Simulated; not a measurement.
# Random alloy of the zinc-blende GaP-GaAs line, x = 0.75 (64 atoms), relaxed: mesh and functional compared

Which bonds does the relaxation leave, and how do the Kohn-Sham gap, forces and pressure change with k-mesh and functional?

Calculated with an electronic-structure code: Kohn-Sham DFT, PBE, PAW (set soft_2), plane waves; cutoff 420 eV, Γ point, fermi-dirac smearing of 0.025 eV.

**The cell**

The cell holds 64 atoms: 32 Ga, 24 As and 8 P. Cell: a = 11.380 Å, b = 11.380 Å, c = 11.380 Å, α = 90.0°, β = 90.0°, γ = 90.0°. It derives from GaP (zinc-blende GaP-GaAs) and GaAs, repeated 2×2×2. Zinc-blende GaP-GaAs: 64 atoms, 24 of 32 P sites given to As at random, cell and internal coordinates interpolated linearly between the end members (Vegard's rule); not relaxed, displaced by a Gaussian of 0.02 Å. Lattice constants are starting values near those of PBE.

Cell and atoms were relaxed with PBE. The walk converged after 4 steps by the program's count, with a largest force component of 0.00183 eV/Å; it began at an r.m.s. force component of 0.30 eV/Å. The edges went from 11.380, 11.380, 11.380 to 11.376, 11.375, 11.375 Å, and the volume from 23.028 to 23.001 Å³ an atom (-0.1 %).

The input of the reference single point:

```yaml
crystal:
  lattice:
    - [11.37643, -0.00057, -7.0e-05]
    - [-0.00057, 11.37515, 8.0e-05]
    - [-7.0e-05, 8.0e-05, 11.37525]
  atoms:
    - { symbol: Ga, position: [2.0e-05, 0.99924, 0.99903] }
    - { symbol: As, position: [0.12518, 0.12368, 0.1263] }
    - { symbol: Ga, position: [0.99898, 0.25019, 0.25093] }
    - { symbol: As, position: [0.12305, 0.37683, 0.37753] }
    [... 58 atom lines left out ...]
    - { symbol: Ga, position: [0.75304, 0.74609, 0.49813] }
    - { symbol: As, position: [0.87589, 0.87376, 0.6236] }
kpoints:
  mp_grid: { grid: [1, 1, 1] }
hamiltonian:
  xc: pbe
scf:
  occupations: { method: fermi_dirac, width: 0.025 }
output:
  forces: true
  stress: true
  populations: true
  dos:
    method: { smearing: { sigma: 0.08 } }
    de: 0.05
    projected: { site_lists: { As: [As], Ga: [Ga], P: [P] } }
  eigenvalues: true
  write_density: true
  write_potential: true
  volumetric_format: npy
```

**Bonds after relaxation**

Bonds by pair of elements; cutoffs follow the first minimum of g(r), held within bounds set by covalent radii, and pairs that aren't listed don't count as bonded:

| pair A-B | cutoff (Å) | bonds | mean length (Å) | spread (Å) | shortest (Å) | B about A | A about B |
| --- | --- | --- | --- | --- | --- | --- | --- |
| Ga-As | 2.88 | 96 | 2.48 | 0.009 | 2.46 | 3 | 4 |
| Ga-P | 2.83 | 32 | 2.42 | 0.01 | 2.40 | 1 | 4 |

How many atoms have how many bonded neighbours:

| element | mean | 4 |
| --- | --- | --- |
| As | 4 | 24 |
| Ga | 4 | 32 |
| P | 4 | 8 |

**Levels of theory**

Single points at the relaxed geometry:

| functional | k-mesh | Kohn-Sham gap (eV) | pressure (GPa) | r.m.s. force component (eV/Å) | SCF cycles | time |
| --- | --- | --- | --- | --- | --- | --- |
| PBE | 1×1×1 | 0.441 | 0.00 | 0.001 | 9 | 56 s |
| PBE | 2×2×2 | 0.456 | -0.17 | 0.010 | 8 | 8.4 min |
| HSE06 | 1×1×1 | 1.378 | -2.06 | 0.013 | 23 | 17 min |
| r2SCAN | 1×1×1 | 0.927 | -2.63 | 0.015 | 9 | 2.1 min |
| PBEsol | 1×1×1 | 0.367 | -2.85 | 0.008 | 8 | 47 s |

The gap is that between the highest filled and lowest empty Kohn-Sham level on the run's k-points. Cutoffs: 420 eV for PBE, HSE06 and PBEsol; 500 eV for r2SCAN. Times come from shared hosts and are rough.

**Findings**

The Kohn-Sham gap is 0.44 eV with PBE on the 1×1×1 mesh and 0.46 eV on 2×2×2. On the 1×1×1 mesh HSE06 changes the gap by +0.94 eV against PBE. Carrying that shift over to the 2×2×2 mesh gives 0.46 + 0.94 = 1.39 eV, an estimate that takes the shift to be alike at all k-points. On the reference's mesh the gap changes with r2SCAN by +0.49 eV and PBEsol by -0.07 eV. Against the reference the pressure changes with HSE06 by -2.1 GPa, r2SCAN by -2.6 GPa and PBEsol by -2.8 GPa; a negative change means a smaller volume than PBE would take. The denser mesh moves the energy by -89.3 meV/atom and the pressure by -0.17 GPa, so the reference mesh, on which the relaxation ran, isn't converged.

Limits: All single points share the geometry relaxed with PBE. One random arrangement of the atoms on their sites. In some runs the program notes that it cut back its work space to fit the memory limit, the exchange threshold is loose for the stress and the SCF threshold is loose for the stress. Spin–orbit coupling is left out; it splits the top valence bands of compounds with Ge, As, Se, Sb or Te and narrows their gaps.

Measured cost of this study's runs, whether or not they are used above (Ga4As3P, 64 atoms), all on 4 threads of Intel Xeon at 2.50GHz (Skylake/Cascade Lake), shared host:

| run | level | k-mesh | cutoff | wall time |
| --- | --- | --- | --- | --- |
| SCF | PBE | 1×1×1 | 420 eV | 44 s |
| cell relaxation | PBE | 1×1×1 | 420 eV | 3 min |
| SCF and DOS | PBE | 1×1×1 | 420 eV | 56 s |
| SCF and DOS | PBE | 2×2×2 | 420 eV | 8.4 min |
| SCF and DOS | HSE06 | 1×1×1 | 420 eV | 17 min |
| SCF and DOS | r2SCAN | 1×1×1 | 500 eV | 2.1 min |
| SCF and DOS | PBEsol | 1×1×1 | 420 eV | 47 s |

[Logs are printed without paths, hosts, clocks, repeated set-up lines and the standing remarks that a program may print on its own settings, such as how far it seeks lower states.]

[Hosts, paths, dates, database ids (printed as entryN), source tags and the programs' standing remarks are cut or masked in the printed files.]
